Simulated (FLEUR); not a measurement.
# How all numerical settings together moves the magnetism of 1 ML Co on Mo(001), 2 substrate layers

Two starts of 1 ML Co on Mo(001), 2 substrate layers are run at each rung of all numerical settings together. Which rung is enough?

Program: FLEUR MaX-R8.1. Level of theory: PBEsol; all-electron FLAPW film, Dirac cores, scalar-relativistic bands. Results are calculated unless marked as measured.

This is a report of a sequence of runs, with most program output left out.

## (1) The starting structure

The cell holds 3 atoms: 2 Mo and 1 Co. Cell: a = 3.147 Å, b = 3.147 Å, c = 16.943 Å, α = 90.0°, β = 90.0°, γ = 90.0°. Pseudomorphic film on a typed substrate lattice, hard-sphere layer spacings, unrelaxed. Vacuum lies along c.

Structure file:

```
Mo Co
1.0
     3.14683    0.00000    0.00000
     0.00000    3.14683    0.00000
     0.00000    0.00000   16.94254
Mo Co
2 1
Direct
  0.00000 0.00000 0.41316
  0.50000 0.50000 0.50603
  0.00000 0.00000 0.58684
```

## (2) Rung 1 (Kmax 2.34 1/bohr, mesh 4×4×1), start ferro +

Kmax, the angular cutoffs and the mesh rise along the ladder, not all at every rung.

inpgen writes inp.xml from crystal.txt; cutoffs, mixing, functional, smearing and local orbitals are then set in the file. The k list default-1 (kpts.xml, not shown) is a Γ-centred 4×4×1 mesh; where the ranks do not divide the number of points, some are split in two of half the weight.

Input file inp.xml:

```
<?xml version="1.0" encoding="UTF-8" standalone="no"?>
<fleurInput fleurInputVersion="0.39">
   <comment>
      CoMo2
   </comment>
   <calculationSetup>
      <cutoffs Kmax="2.34" Gmax="7.0" GmaxXC="7.0" numbands="0"/>
      <scfLoop itmax="120" minDistance="0.00002" maxIterBroyd="15" imix="Anderson" alpha="0.03" precondParam="0.0" spinf="2.0" sdNocoIR="T"/>
      <coreElectrons ctail="T" frcor="F" kcrel="0" coretail_lmax="0"/>
      <xcFunctional name="PBEs" relativisticCorrections="F"/>
      <magnetism jspins="2"/>
      <soc l_soc="F" theta="0.0" phi="0.0" spav="F"/>
      <expertModes spex="0" secvar="F"/>
      <geometryOptimization l_f="F" forcealpha="1.0" forcemix="BFGS" epsdisp="0.00001" epsforce="0.00001"/>
      <ldaU l_linMix="F" mixParam="0.05" spinf="1.0"/>
   </calculationSetup>
   <cell>
      <bzIntegration valenceElectrons="45.0" mode="hist" fermiSmearingEnergy="0.00293995">
         <kPointListSelection listName="default-1"/>
         <xi:include xmlns:xi="http://www.w3.org/2001/XInclude" href="kpts.xml"> </xi:include>
      </bzIntegration>
      <xi:include xmlns:xi="http://www.w3.org/2001/XInclude" href="sym.xml"> </xi:include>
      <filmLattice scale="1.0" dVac="11.06" dTilda="13.56">
         <bravaisMatrixFilm>
            <row-1>    5.9466468606750178     0.0000000000000000</row-1>
            <row-2>    0.0000000000000000     5.9466468606750178</row-2>
         </bravaisMatrixFilm>
         <vacuumEnergyParameters vacuum="1" spinUp="-.25" spinDown="-.25"/>
         <vacuumEnergyParameters vacuum="2" spinUp="-.25" spinDown="-.25"/>
      </filmLattice>
   </cell>
   <atomSpecies>
      <species name="Molybdenum (Mo)" element="Mo" atomicNumber="42">
         <mtSphere radius="2.35" gridPoints="777" logIncrement="0.016"/>
         <atomicCutoffs lmax="6" lnonsphr="4"/>
         <electronConfig flipSpins="F">
            <coreConfig>(1s1/2) (2s1/2) (2p1/2) (2p3/2) (3s1/2) (3p1/2) (3p3/2) (3d3/2) (3d5/2)</coreConfig>
            <valenceConfig>(4s1/2) (4p1/2) (4p3/2) (5s1/2) (4d3/2) (4d5/2)</valenceConfig>
            <stateOccupation state="(5s1/2)" spinUp="0.500000" spinDown="0.500000"/>
            <stateOccupation state="(4d3/2)" spinUp="1.000000" spinDown="1.000000"/>
            <stateOccupation state="(4d5/2)" spinUp="1.500000" spinDown="1.500000"/>
         </electronConfig>
         <energyParameters s="5" p="5" d="4" f="4"/>
         <lo type="SCLO" l="0" n="4" eDeriv="0"/>
         <lo type="SCLO" l="1" n="4" eDeriv="0"/>
      </species>
      <species name="Cobalt (Co2.000" element="Co" atomicNumber="27">
         <mtSphere radius="2.35" gridPoints="777" logIncrement="0.016"/>
         <atomicCutoffs lmax="6" lnonsphr="4"/>
         <electronConfig flipSpins="F">
            <coreConfig>(1s1/2) (2s1/2) (2p1/2) (2p3/2)</coreConfig>
            <valenceConfig>(3s1/2) (3p1/2) (3p3/2) (4s1/2) (3d3/2) (3d5/2)</valenceConfig>
            <stateOccupation state="(3d3/2)" spinUp="1.5" spinDown="1.3"/>
            <stateOccupation state="(3d5/2)" spinUp="3.0" spinDown="1.2"/>
         </electronConfig>
         <energyParameters s="4" p="4" d="3" f="4"/>
         <lo type="SCLO" l="0" n="3" eDeriv="0"/>
         <lo type="SCLO" l="1" n="3" eDeriv="0"/>
      </species>
   </atomSpecies>
   <atomGroups>
      <atomGroup species="Molybdenum (Mo)">
         <filmPos label="                   1">.0000000000 .0000000000 -2.7803032971</filmPos>
         <force calculate="T" relaxXYZ="TTT"/>
      </atomGroup>
      <atomGroup species="Molybdenum (Mo)">
         <filmPos label="                   2">1.000/2.000 1.000/2.000 .1930290374</filmPos>
         <force calculate="T" relaxXYZ="TTT"/>
      </atomGroup>
      <atomGroup species="Cobalt (Co2.000">
         <filmPos label="                   3">.0000000000 .0000000000 2.7803032971</filmPos>
         <force calculate="T" relaxXYZ="TTT"/>
      </atomGroup>
   </atomGroups>
   <output dos="F" band="F" slice="F">
      <bandDOS minEnergy="-.5*Htr" maxEnergy="0.5*Htr" sigma="0.015" storeEVData="T"/>
      <plotting iplot="0" polar="F">
         <plot TwoD="T" vec1="  1.0  0.0  0.0" vec2="  0.0  1.0  0.0" vec3="  0.0  0.0  1.0" zero="  0.0  0.0 -0.5" file="plot"/>
      </plotting>
      <moessbauerParams electricFieldGradient="F" isomerShift="F" coreHyperfine="F" valenceHyperfine="F"/>
   </output>
</fleurInput>
```

Input file crystal.txt:

```
CoMo2
&input film=T cartesian=F /
3.14683000000  0.00000000000  0.00000000000
0.00000000000  3.14683000000  0.00000000000
0.00000000000  0.00000000000  1.00000000000
1.8897261246
1.0 1.0 1.0

3
42 0.00000000000  0.00000000000  -2.78030329709
42 0.50000000000  0.50000000000  0.19302903739
27 0.00000000000  0.00000000000  2.78030329709 : 2.000

&kpt div1=4 div2=4 div3=1 gamma=T /
```

On the command line:

```console
> OMP_NUM_THREADS=1 inpgen -f crystal.txt > inpgen.log  # inp.xml is then edited as shown
> OMP_NUM_THREADS=2 mpirun -n 2 fleur_MPI > fleur.log
```

It took 25 s on 2 MPI ranks of AMD EPYC 9R45, shared host; peak memory 0.16 GiB; 62 s of CPU time.

Spin moment in the muffin-tin sphere by atom:

```
atom  spin moment in the muffin-tin sphere (μB)
 Mo1                                       0.45
 Mo2                                       0.02
 Co3                                       1.03
```

Numbers from this step:

| Item | Value |
| --- | --- |
| free energy | -258132.1415 eV |
| program's band gap on this mesh (in a metal only a level spacing) | 0.01099 eV |
| magnetization | 1.861 μB |
| final state | ferromagnetic |

After 70 cycles the largest moment stands at 1.03 μB.

## (3) Rung 1 (Kmax 2.34 1/bohr, mesh 2×4×1), start antiferro q=(1/2,1/2,0) +-

The second start gives the energy difference between the two end states, the quantity that is followed up the ladder. Its q is in fractions of the primitive cell's reciprocal vectors.

The k list default-1 (kpts.xml, not shown) is a Γ-centred 2×4×1 mesh.

inp.xml, as its differences from that of step 2:

```diff
@@ -17,3 +17,3 @@
    <cell>
-      <bzIntegration valenceElectrons="45.0" mode="hist" fermiSmearingEnergy="0.00293995">
+      <bzIntegration valenceElectrons="90.0" mode="hist" fermiSmearingEnergy="0.00293995">
          <kPointListSelection listName="default-1"/>
@@ -24,4 +24,4 @@
          <bravaisMatrixFilm>
-            <row-1>    5.9466468606750178     0.0000000000000000</row-1>
-            <row-2>    0.0000000000000000     5.9466468606750178</row-2>
+            <row-1>   11.8932937213500356     0.0000000000000000</row-1>
+            <row-2>    5.9466468606750178     5.9466468606750178</row-2>
          </bravaisMatrixFilm>
@@ -59,2 +59,15 @@
       </species>
+      <species name="Cobalt (Co-2.000" element="Co" atomicNumber="27">
+         <mtSphere radius="2.35" gridPoints="777" logIncrement="0.016"/>
+         <atomicCutoffs lmax="6" lnonsphr="4"/>
+         <electronConfig flipSpins="F">
+            <coreConfig>(1s1/2) (2s1/2) (2p1/2) (2p3/2)</coreConfig>
+            <valenceConfig>(3s1/2) (3p1/2) (3p3/2) (4s1/2) (3d3/2) (3d5/2)</valenceConfig>
+            <stateOccupation state="(3d3/2)" spinUp="1.3" spinDown="1.5"/>
+            <stateOccupation state="(3d5/2)" spinUp="1.2" spinDown="3.0"/>
+         </electronConfig>
+         <energyParameters s="4" p="4" d="3" f="4"/>
+         <lo type="SCLO" l="0" n="3" eDeriv="0"/>
+         <lo type="SCLO" l="1" n="3" eDeriv="0"/>
+      </species>
    </atomSpecies>
@@ -66,3 +79,8 @@
       <atomGroup species="Molybdenum (Mo)">
-         <filmPos label="                   2">1.000/2.000 1.000/2.000 .1930290374</filmPos>
+         <filmPos label="                   2">1.000/2.000 .0000000000 -2.7803032971</filmPos>
+         <force calculate="T" relaxXYZ="TTT"/>
+      </atomGroup>
+      <atomGroup species="Molybdenum (Mo)">
+         <filmPos label="                   3">.0000000000 1.000/2.000 .1930290374</filmPos>
+         <filmPos label="                   4">1.000/2.000 1.000/2.000 .1930290374</filmPos>
          <force calculate="T" relaxXYZ="TTT"/>
@@ -70,3 +88,7 @@
       <atomGroup species="Cobalt (Co2.000">
-         <filmPos label="                   3">.0000000000 .0000000000 2.7803032971</filmPos>
+         <filmPos label="                   5">.0000000000 .0000000000 2.7803032971</filmPos>
+         <force calculate="T" relaxXYZ="TTT"/>
+      </atomGroup>
+      <atomGroup species="Cobalt (Co-2.000">
+         <filmPos label="                   6">1.000/2.000 .0000000000 2.7803032971</filmPos>
          <force calculate="T" relaxXYZ="TTT"/>
```

Input file crystal.txt:

```
CoMo2
&input film=T cartesian=F /
6.29366000000  0.00000000000  0.00000000000
3.14683000000  3.14683000000  0.00000000000
0.00000000000  0.00000000000  1.00000000000
1.8897261246
1.0 1.0 1.0

6
42 0.00000000000  0.00000000000  -2.78030329709
42 0.50000000000  0.00000000000  -2.78030329709
42 0.00000000000  0.50000000000  0.19302903739
42 0.50000000000  0.50000000000  0.19302903739
27 0.00000000000  0.00000000000  2.78030329709 : 2.000
27 0.50000000000  0.00000000000  2.78030329709 : -2.000

&kpt div1=2 div2=4 div3=1 gamma=T /
```

On the command line:

```console
> OMP_NUM_THREADS=1 inpgen -f crystal.txt > inpgen.log  # inp.xml is then edited as shown
> OMP_NUM_THREADS=4 fleur_MPI > fleur.log
```

Run time: 40 s. Hardware: 1 MPI rank; peak memory 0.19 GiB.

Spin moment in the muffin-tin sphere by atom:

```
atom  spin moment in the muffin-tin sphere (μB)
 Mo1                                       0.29
 Mo2                                      -0.29
 Mo3                                       0.00
 Mo4                                       0.00
 Co5                                       1.31
 Co6                                      -1.31
```

This step gave:

```yaml
free_energy: -516264.5180 eV
program_s_band_gap_on_this_mesh_in_a_metal_only_a_level_spacing: 0.06820 eV
magnetization: 0 μB
final_state: antiferromagnetic
```

This start lies -117.6 meV a seeded atom from the first; its largest moment is 1.31 μB.

## (4) Rung 2 (Kmax 2.88 1/bohr, mesh 6×6×1), start ferro +

The k list default-1 (kpts.xml, not shown) is a Γ-centred 6×6×1 mesh.

inp.xml, as its differences from that of step 3:

```diff
@@ -6,3 +6,3 @@
    <calculationSetup>
-      <cutoffs Kmax="2.34" Gmax="7.0" GmaxXC="7.0" numbands="0"/>
+      <cutoffs Kmax="2.88" Gmax="8.6" GmaxXC="8.6" numbands="0"/>
       <scfLoop itmax="120" minDistance="0.00002" maxIterBroyd="15" imix="Anderson" alpha="0.03" precondParam="0.0" spinf="2.0" sdNocoIR="T"/>
@@ -17,3 +17,3 @@
    <cell>
-      <bzIntegration valenceElectrons="90.0" mode="hist" fermiSmearingEnergy="0.00293995">
+      <bzIntegration valenceElectrons="45.0" mode="hist" fermiSmearingEnergy="0.00293995">
          <kPointListSelection listName="default-1"/>
@@ -24,4 +24,4 @@
          <bravaisMatrixFilm>
-            <row-1>   11.8932937213500356     0.0000000000000000</row-1>
-            <row-2>    5.9466468606750178     5.9466468606750178</row-2>
+            <row-1>    5.9466468606750178     0.0000000000000000</row-1>
+            <row-2>    0.0000000000000000     5.9466468606750178</row-2>
          </bravaisMatrixFilm>
@@ -34,3 +34,3 @@
          <mtSphere radius="2.35" gridPoints="777" logIncrement="0.016"/>
-         <atomicCutoffs lmax="6" lnonsphr="4"/>
+         <atomicCutoffs lmax="6" lnonsphr="6"/>
          <electronConfig flipSpins="F">
@@ -48,3 +48,3 @@
          <mtSphere radius="2.35" gridPoints="777" logIncrement="0.016"/>
-         <atomicCutoffs lmax="6" lnonsphr="4"/>
+         <atomicCutoffs lmax="6" lnonsphr="6"/>
          <electronConfig flipSpins="F">
@@ -54,15 +54,2 @@
             <stateOccupation state="(3d5/2)" spinUp="3.0" spinDown="1.2"/>
-         </electronConfig>
-         <energyParameters s="4" p="4" d="3" f="4"/>
-         <lo type="SCLO" l="0" n="3" eDeriv="0"/>
-         <lo type="SCLO" l="1" n="3" eDeriv="0"/>
-      </species>
-      <species name="Cobalt (Co-2.000" element="Co" atomicNumber="27">
-         <mtSphere radius="2.35" gridPoints="777" logIncrement="0.016"/>
-         <atomicCutoffs lmax="6" lnonsphr="4"/>
-         <electronConfig flipSpins="F">
-            <coreConfig>(1s1/2) (2s1/2) (2p1/2) (2p3/2)</coreConfig>
-            <valenceConfig>(3s1/2) (3p1/2) (3p3/2) (4s1/2) (3d3/2) (3d5/2)</valenceConfig>
-            <stateOccupation state="(3d3/2)" spinUp="1.3" spinDown="1.5"/>
-            <stateOccupation state="(3d5/2)" spinUp="1.2" spinDown="3.0"/>
          </electronConfig>
@@ -79,8 +66,3 @@
       <atomGroup species="Molybdenum (Mo)">
-         <filmPos label="                   2">1.000/2.000 .0000000000 -2.7803032971</filmPos>
-         <force calculate="T" relaxXYZ="TTT"/>
-      </atomGroup>
-      <atomGroup species="Molybdenum (Mo)">
-         <filmPos label="                   3">.0000000000 1.000/2.000 .1930290374</filmPos>
-         <filmPos label="                   4">1.000/2.000 1.000/2.000 .1930290374</filmPos>
+         <filmPos label="                   2">1.000/2.000 1.000/2.000 .1930290374</filmPos>
          <force calculate="T" relaxXYZ="TTT"/>
@@ -88,7 +70,3 @@
       <atomGroup species="Cobalt (Co2.000">
-         <filmPos label="                   5">.0000000000 .0000000000 2.7803032971</filmPos>
-         <force calculate="T" relaxXYZ="TTT"/>
-      </atomGroup>
-      <atomGroup species="Cobalt (Co-2.000">
-         <filmPos label="                   6">1.000/2.000 .0000000000 2.7803032971</filmPos>
+         <filmPos label="                   3">.0000000000 .0000000000 2.7803032971</filmPos>
          <force calculate="T" relaxXYZ="TTT"/>
```

Input file crystal.txt:

```
CoMo2
&input film=T cartesian=F /
3.14683000000  0.00000000000  0.00000000000
0.00000000000  3.14683000000  0.00000000000
0.00000000000  0.00000000000  1.00000000000
1.8897261246
1.0 1.0 1.0

3
42 0.00000000000  0.00000000000  -2.78030329709
42 0.50000000000  0.50000000000  0.19302903739
27 0.00000000000  0.00000000000  2.78030329709 : 2.000

&kpt div1=6 div2=6 div3=1 gamma=T /
```

On the command line:

```console
> OMP_NUM_THREADS=1 inpgen -f crystal.txt > inpgen.log  # inp.xml is then edited as shown
> OMP_NUM_THREADS=1 mpirun -n 4 fleur_MPI > fleur.log
```

The job ended after 29 s (4 MPI ranks; peak memory 0.29 GiB; 1.9 min of CPU time).

This step gave:

| Quantity | Value |
| --- | --- |
| free energy | -258150.7390 eV |
| program's band gap on this mesh (in a metal only a level spacing) | 0.05647 eV |
| magnetization | 1.697 μB |
| final state | ferromagnetic |
| largest moment | 1.407 μB |

The largest moment moves by +0.38 μB from rung 1, at 1.8 times its CPU time.

## (5) Rung 2 (Kmax 2.88 1/bohr, mesh 3×6×1), start antiferro q=(1/2,1/2,0) +-

The k list default-1 (kpts.xml, not shown) is a Γ-centred 3×6×1 mesh.

inp.xml, as its differences from that of step 4:

```diff
@@ -17,3 +17,3 @@
    <cell>
-      <bzIntegration valenceElectrons="45.0" mode="hist" fermiSmearingEnergy="0.00293995">
+      <bzIntegration valenceElectrons="90.0" mode="hist" fermiSmearingEnergy="0.00293995">
          <kPointListSelection listName="default-1"/>
@@ -24,4 +24,4 @@
          <bravaisMatrixFilm>
-            <row-1>    5.9466468606750178     0.0000000000000000</row-1>
-            <row-2>    0.0000000000000000     5.9466468606750178</row-2>
+            <row-1>   11.8932937213500356     0.0000000000000000</row-1>
+            <row-2>    5.9466468606750178     5.9466468606750178</row-2>
          </bravaisMatrixFilm>
@@ -59,2 +59,15 @@
       </species>
+      <species name="Cobalt (Co-2.000" element="Co" atomicNumber="27">
+         <mtSphere radius="2.35" gridPoints="777" logIncrement="0.016"/>
+         <atomicCutoffs lmax="6" lnonsphr="6"/>
+         <electronConfig flipSpins="F">
+            <coreConfig>(1s1/2) (2s1/2) (2p1/2) (2p3/2)</coreConfig>
+            <valenceConfig>(3s1/2) (3p1/2) (3p3/2) (4s1/2) (3d3/2) (3d5/2)</valenceConfig>
+            <stateOccupation state="(3d3/2)" spinUp="1.3" spinDown="1.5"/>
+            <stateOccupation state="(3d5/2)" spinUp="1.2" spinDown="3.0"/>
+         </electronConfig>
+         <energyParameters s="4" p="4" d="3" f="4"/>
+         <lo type="SCLO" l="0" n="3" eDeriv="0"/>
+         <lo type="SCLO" l="1" n="3" eDeriv="0"/>
+      </species>
    </atomSpecies>
@@ -66,3 +79,8 @@
       <atomGroup species="Molybdenum (Mo)">
-         <filmPos label="                   2">1.000/2.000 1.000/2.000 .1930290374</filmPos>
+         <filmPos label="                   2">1.000/2.000 .0000000000 -2.7803032971</filmPos>
+         <force calculate="T" relaxXYZ="TTT"/>
+      </atomGroup>
+      <atomGroup species="Molybdenum (Mo)">
+         <filmPos label="                   3">.0000000000 1.000/2.000 .1930290374</filmPos>
+         <filmPos label="                   4">1.000/2.000 1.000/2.000 .1930290374</filmPos>
          <force calculate="T" relaxXYZ="TTT"/>
@@ -70,3 +88,7 @@
       <atomGroup species="Cobalt (Co2.000">
-         <filmPos label="                   3">.0000000000 .0000000000 2.7803032971</filmPos>
+         <filmPos label="                   5">.0000000000 .0000000000 2.7803032971</filmPos>
+         <force calculate="T" relaxXYZ="TTT"/>
+      </atomGroup>
+      <atomGroup species="Cobalt (Co-2.000">
+         <filmPos label="                   6">1.000/2.000 .0000000000 2.7803032971</filmPos>
          <force calculate="T" relaxXYZ="TTT"/>
```

Input file crystal.txt:

```
CoMo2
&input film=T cartesian=F /
6.29366000000  0.00000000000  0.00000000000
3.14683000000  3.14683000000  0.00000000000
0.00000000000  0.00000000000  1.00000000000
1.8897261246
1.0 1.0 1.0

6
42 0.00000000000  0.00000000000  -2.78030329709
42 0.50000000000  0.00000000000  -2.78030329709
42 0.00000000000  0.50000000000  0.19302903739
42 0.50000000000  0.50000000000  0.19302903739
27 0.00000000000  0.00000000000  2.78030329709 : 2.000
27 0.50000000000  0.00000000000  2.78030329709 : -2.000

&kpt div1=3 div2=6 div3=1 gamma=T /
```

The job ended after 64 s (4 MPI ranks; peak memory 0.49 GiB; 4.3 min of CPU time).

This step gave:

- free energy: -516301.6425 eV
- program's band gap on this mesh (in a metal only a level spacing): 0.01704 eV
- magnetization: 0 μB
- final state: antiferromagnetic
- largest moment: 1.655 μB

This start lies -82.2 meV a seeded atom from the first, a change of +35.3 meV since rung 1; its largest moment is 1.65 μB.

(Continued in part 2 of 2.)

[Logs and program files are shortened in this print: banners, set-up blocks, solver, clock and traceback lines can be left out without a mark of their own.]

[Logs are printed without paths, hosts, clocks, repeated set-up lines and the standing remarks that a program may print on its own settings, such as how far it seeks lower states.]

[Hosts, paths, dates, database ids (printed as entryN), source tags and the programs' standing remarks are cut or masked in the printed files.]

[Where a cell is said to come from a database of computed structures, the database is the Materials Project.]
